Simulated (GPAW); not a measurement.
# 2H-TiCl2 monolayer: work function by functional and basis, part 2 of 2

How far do functional and basis move the work function of 2H-TiCl2 monolayer? Where a layer proves gapped, the work function hangs on where the smearing puts the Fermi level, and the band edges take its place.

GPAW 26.7.0; GPAW, PAW setups; layer in a repeated cell with vacuum, relaxation of atoms and in-plane cell (the session's first sound run).

So far, upper work function (eV): step 3 (plane waves, PBE) 3.84; step 4 (self-consistent run: xc = "vdW-DF2", GPAW, PAW setups, GPAW) 4.42; step 5 (self-consistent run: xc = "revPBE") 3.73; step 6 (OptPBE vdW: xc = "optPBE-vdW", GPAW, PAW setups, GPAW) 4.13.

### Step 7. Self-consistent run: xc = "LDA"

The same geometry under LDA, to see how far the functional moves the levels against the vacuum.

run.py

```python
import json
import numpy as np
from ase import Atoms
from gpaw import GPAW, PW

slab = Atoms(
    ['Cl', 'Ti', 'Cl'],
    positions=[
        [0.00000, 1.88930, 9.00000],
        [0.00000, -0.00000, 10.58613],
        [-0.00000, 1.88930, 12.17226]],
    cell=[[3.27236, 0.0, 0.0], [-1.63618, 2.83395, 0.0], [0.0, 0.0, 21.1723]],
    pbc=[True, True, False])

slab.calc = GPAW(mode=PW(400), xc='LDA', kpts={'size': (9, 9, 1), 'gamma': True},
                 occupations={'name': 'fermi-dirac', 'width': 0.05}, nbands='160%',
                 convergence={'density': 1e-05}, maxiter=200,
                 poissonsolver={'dipolelayer': 'xy'},
                 symmetry={'tolerance': 1e-3}, txt='slab.txt')
result = {}
energy = slab.get_potential_energy()
fermi = slab.calc.get_fermi_level()
v = slab.calc.get_electrostatic_potential().mean((0, 1)) - fermi
n = slab.calc.get_pseudo_density().mean((0, 1))
L = slab.cell[2, 2]
z = np.arange(len(v)) * L / len(v)
low, high = slab.positions[:, 2].min(), slab.positions[:, 2].max()
below, above = np.interp([low - 6.8, high + 6.8], z, v)
slopes = [np.interp(x, z, np.gradient(v, z)) for x in (low - 6.8, high + 6.8)]
eps = np.array([[slab.calc.get_eigenvalues(k, s) for k in range(len(slab.calc.get_ibz_k_points()))]
                for s in range(slab.calc.get_number_of_spins())]) - fermi
top, bottom = eps[eps < 0].max(), eps[eps > 0].min()
dipole = slab.get_dipole_moment()[2]
print(f'energy {energy:.4f} eV, Fermi level {fermi:.4f} eV, dipole {dipole:.5f} e A')
print(f'potential 6.8 A off the faces, from the Fermi level: lower {below:.4f} eV, upper {above:.4f} eV')
print(f'slope of the potential there: lower {slopes[0]:.5f}, upper {slopes[1]:.5f} eV/A')
print(f'nearest levels on the mesh: {top:.4f} and {bottom:.4f} eV')
print('magnetic moment', round(slab.get_magnetic_moment(), 3))
result.update(energy=energy, fermi=fermi, dipole=dipole, below=below, above=above, slopes=slopes, edges=[top, bottom],
              z=z.tolist(), v=v.tolist(), n=n.tolist(), positions=slab.positions.tolist(),
              forces=slab.get_forces(apply_constraint=False).tolist(), moments=slab.get_magnetic_moments().tolist())
json.dump(result, open('result.json', 'w'))
```

Command:

```sh
$ OMP_NUM_THREADS=1 OPENBLAS_NUM_THREADS=1 python run.py
```

Elapsed: 9 s, on 1 thread of AMD EPYC 9R14 (Zen 4), shared host; peak memory 0.18 GiB.

This step gave:

```yaml
levels_nearest_the_fermi_level_on_the_mesh: -0.4139, 0.4954 eV from the Fermi level
upper_work_function: 4.088 eV
lower_work_function: 4.080 eV
upper_ionisation_energy: 4.502 eV
```

Table of electrostatic potential energy of an electron (without an applied field's), less the Fermi level, planar mean by z:

```
z (Å)  electrostatic potential energy of an electron (without an applied field's), less the Fermi level, planar mean (eV)
    0                                                                                                                4.08
    1                                                                                                                4.08
    2                                                                                                                4.08
    3                                                                                                                4.08
    4                                                                                                                4.08
    5                                                                                                                4.08
    6                                                                                                                4.08
    7                                                                                                                4.03
    8                                                                                                                2.45
    9                                                                                                               -18.6
   10                                                                                                               -6.85
   11                                                                                                               -9.97
   12                                                                                                               -16.3
   13                                                                                                                1.12
   14                                                                                                                3.99
   15                                                                                                                4.08
   16                                                                                                                4.09
   17                                                                                                                4.09
   18                                                                                                                4.09
   19                                                                                                                4.09
   20                                                                                                                4.09
   21                                                                                                                4.09
```

The highest filled level lies 0.414 eV under the Fermi level, so the ionisation energy from the upper face is 4.088 + 0.414 = 4.502 eV, against 4.255 eV in the base run.

### Step 8. Self-consistent run: xc = "RPBE"

The same geometry under RPBE, to see how far the functional moves the levels against the vacuum.

Changes to run.py since step 7:

```diff
@@ -14,3 +14,3 @@
 
-slab.calc = GPAW(mode=PW(400), xc='LDA', kpts={'size': (9, 9, 1), 'gamma': True},
+slab.calc = GPAW(mode=PW(400), xc='RPBE', kpts={'size': (9, 9, 1), 'gamma': True},
                  occupations={'name': 'fermi-dirac', 'width': 0.05}, nbands='160%',
```

Run time: 10 s. Hardware: 1 thread; peak memory 0.18 GiB.

This step gave:

- levels nearest the Fermi level on the mesh: -0.4193, 0.5030 eV from the Fermi level
- upper work function: 3.738 eV
- lower work function: 3.730 eV
- upper ionisation energy: 4.158 eV

The highest filled level lies 0.419 eV under the Fermi level, so the ionisation energy from the upper face is 3.738 + 0.419 = 4.158 eV, against 4.255 eV in the base run.

### Step 9. Real-space grid: mode = "fd"

A real-space grid is a second complete basis, so it checks the plane-wave result.

Changes to run.py since step 8:

```diff
@@ -3,3 +3,3 @@
 from ase import Atoms
-from gpaw import GPAW, PW
+from gpaw import GPAW
 
@@ -14,3 +14,3 @@
 
-slab.calc = GPAW(mode=PW(400), xc='RPBE', kpts={'size': (9, 9, 1), 'gamma': True},
+slab.calc = GPAW(mode='fd', h=0.18, xc='PBE', kpts={'size': (9, 9, 1), 'gamma': True},
                  occupations={'name': 'fermi-dirac', 'width': 0.05}, nbands='160%',
```

It took 41 s on 1 thread; peak memory 0.37 GiB.

Numbers from this step:

| Quantity | Value |
| --- | --- |
| dipole along the normal | -4.32e-4 e·Å |
| levels nearest the Fermi level on the mesh | -0.4190, 0.5023 eV from the Fermi level |
| upper work function | 3.844 eV |
| lower work function | 3.836 eV |
| upper ionisation energy | 4.263 eV |

The highest filled level lies 0.419 eV under the Fermi level, so the ionisation energy from the upper face is 3.844 + 0.419 = 4.263 eV, against 4.255 eV in the base run.

### Step 10. Atomic orbitals: mode = "lcao"

Atom-centred orbitals end a few angstrom from the surface, which tests how much the density's tail matters.

Changes to run.py since step 9:

```diff
@@ -14,4 +14,4 @@
 
-slab.calc = GPAW(mode='fd', h=0.18, xc='PBE', kpts={'size': (9, 9, 1), 'gamma': True},
-                 occupations={'name': 'fermi-dirac', 'width': 0.05}, nbands='160%',
+slab.calc = GPAW(mode='lcao', basis='dzp', h=0.18, xc='PBE', kpts={'size': (9, 9, 1), 'gamma': True},
+                 occupations={'name': 'fermi-dirac', 'width': 0.05}, nbands='120%',
                  convergence={'density': 1e-05}, maxiter=200,
```

Run time: 38 s. Hardware: 1 thread; peak memory 0.24 GiB.

Numbers from this step:

```
levels nearest the Fermi level on the mesh : -0.4334, 0.5167 eV from the Fermi level
upper work function                        : 3.791 eV
lower work function                        : 3.783 eV
upper ionisation energy                    : 4.225 eV
```

The highest filled level lies 0.433 eV under the Fermi level, so the ionisation energy from the upper face is 3.791 + 0.433 = 4.225 eV, against 4.255 eV in the base run.

### Step 11. Cost and result by level

Times are for 1 thread of AMD EPYC 9R14 (Zen 4), shared host. Results by setting:

```
no.         run  upper ionisation energy (eV)   time  memory (GiB)
  1          pw                         4.255  9.8 s          0.18
  2     vdW DF2                         4.773   17 s          0.32
  3      revPBE                         4.153  9.8 s          0.18
  4  optPBE vdW                         4.537   17 s          0.32
  5         LDA                         4.502    9 s          0.18
  6        RPBE                         4.158   10 s          0.18
  7          fd                         4.263   41 s          0.37
  8        lcao                         4.225   38 s          0.24
```

### Step 12. Side by side

Results and costs are gathered.

This step: comparison of work functions, dipole and cost (GPAW 26.7.0).

Ladder, by row:

| step | code | work function, upper (eV) | work function, lower (eV) | dipole (e Å) | wall time (s) | peak memory (GiB) | threads |
| --- | --- | --- | --- | --- | --- | --- | --- |
| pw | GPAW | 3.836 | 3.828 | -4.07e-4 | 9.83 | 0.18 | 1 |
| vdW-DF2 | GPAW | 4.418 | 4.41 | -4.07e-4 | 16.76 | 0.32 | 1 |
| revPBE | GPAW | 3.732 | 3.724 | -4.07e-4 | 9.81 | 0.18 | 1 |
| optPBE-vdW | GPAW | 4.126 | 4.117 | -4.07e-4 | 17.24 | 0.32 | 1 |
| LDA | GPAW | 4.088 | 4.08 | -4.07e-4 | 9.02 | 0.18 | 1 |
| RPBE | GPAW | 3.738 | 3.73 | -4.07e-4 | 10.26 | 0.18 | 1 |
| fd | GPAW | 3.844 | 3.836 | -4.32e-4 | 41.35 | 0.37 | 1 |
| lcao | GPAW | 3.791 | 3.783 | -4.32e-4 | 38.32 | 0.24 | 1 |

### Step 13. Results

| Item | Value |
| --- | --- |
| work function, upper and lower face (Fermi level placed in the gap by the smearing) | 3.836 and 3.828 eV |
| ionisation energy from the upper face (highest filled level on the mesh) | 4.25 eV |
| electron affinity from the upper face (lowest empty Kohn-Sham level on the mesh) | 3.33 eV |
| dipole along the normal | -4.1e-4 e Å |

What this shows: With plane waves and PBE the ionisation energy from the upper face is 4.25 eV and the Kohn-Sham electron affinity 3.33 eV. The levels nearest the Fermi level on the mesh lie 0.921 eV apart, so the slab is gapped there: the smearing puts the Fermi level inside the gap, and from either face the ionisation energy is the work function plus 0.42 eV. Both are Kohn-Sham levels on the mesh, and semilocal gaps are too small, so the affinity tends to come out too large and the ionisation energy too small. Work functions of a gapped slab move with the place of the Fermi level in the gap; over the runs without a planted fault the highest filled level on the mesh lies 4.15 (revPBE) to 4.77 eV (vdW-DF2) under the upper vacuum level. The starting lattice was a guess from atomic radii; the relaxation moved it by -3 %. The small printed dipole stands for a step of 7.9 meV from the lower to the upper face, and the probes find 8.3 meV; values this small are near the numerical noise of both. The layer's cell and atoms come from the relaxation; spin-orbit coupling and temperature are left out.

[Logs are printed without paths, hosts, clocks, repeated set-up lines and the standing remarks that a program may print on its own settings, such as how far it seeks lower states.]

[Hosts, paths, dates, database ids (printed as entryN), source tags and the programs' standing remarks are cut or masked in the printed files.]
